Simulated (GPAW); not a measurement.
# Calculated records

### C K ELNES/XANES of rock-salt (TiC)₁₋ₓ(ZrC)ₓ at x = 1 from DFT

The structure is cubic, space group Fm-3m (No. 225). The conventional cell has a = 4.700 Å, b = 4.700 Å, c = 4.700 Å, α = 90.00°, β = 90.00°, γ = 90.00°. Nearest to Zr lie 6 C at 2.35 Å. C has 6 Zr at 2.35 Å nearest. 16-atom rock-salt cell, 8 of 8 Ti sites taken by Zr at random, lattice constants typed for the ends and interpolated (Vegard). Farther neighbours are not listed.

```yaml
method: X-ray absorption from dipole matrix elements to empty bands, plane-wave PAW PBE (and 1 further level or step)
program: GPAW 26.7.0
settings_of_one_run: absorber element C, edge K, core hole XCH, cutoff 500 eV, 4×4×4 k-mesh, smearing width 0.1 eV, charge keyword -1 e, hole distance 6.647 Å, k mesh spectrum 6×6×6, empty bands 148, core width tabulated 0.0868 eV
cost: 3 runs, 8.5 min in all on 4 MPI ranks of Arm Neoverse V1, shared host (the runs of this entry)
absorber_and_edge: C K, atom 2 of the ground-state input (counted from 1)
surroundings: 6 Zr at 2.35 Å (octahedral)
highest_intensity_below_16_ev: 4.2 eV above the zero, height 2.22
photon_energy_of_the_zero_with_the_added_terms: 281.2 eV (raw 287.9 eV; uncertain by a few eV)
```

The C K edge of atom 2, with 6 Zr at 2.35 Å (octahedral), has its highest intensity of the first 16 eV at 4.2 eV above the zero, near 285 eV in photon energy (uncertain by a few eV), 2.2 times the mean level of the first 20 eV (Gaussian full width 0.9 eV up to 4 eV, rising linearly to 3.5 eV at 25 eV).

[Logs are printed without paths, hosts, clocks, repeated set-up lines and the standing remarks that a program may print on its own settings, such as how far it seeks lower states.]

[Hosts, paths, dates, database ids (printed as entryN), source tags and the programs' standing remarks are cut or masked in the printed files.]

[Lists of maxima count a maximum above −3 eV only where it reaches 4 % of the highest in the window and stands out from its surroundings by 2 % of it (1.5 % where it reaches 55 %); shoulders and weaker maxima are passed over, and of the rest the first, up to two pre-edge ones and the few strongest are named.]
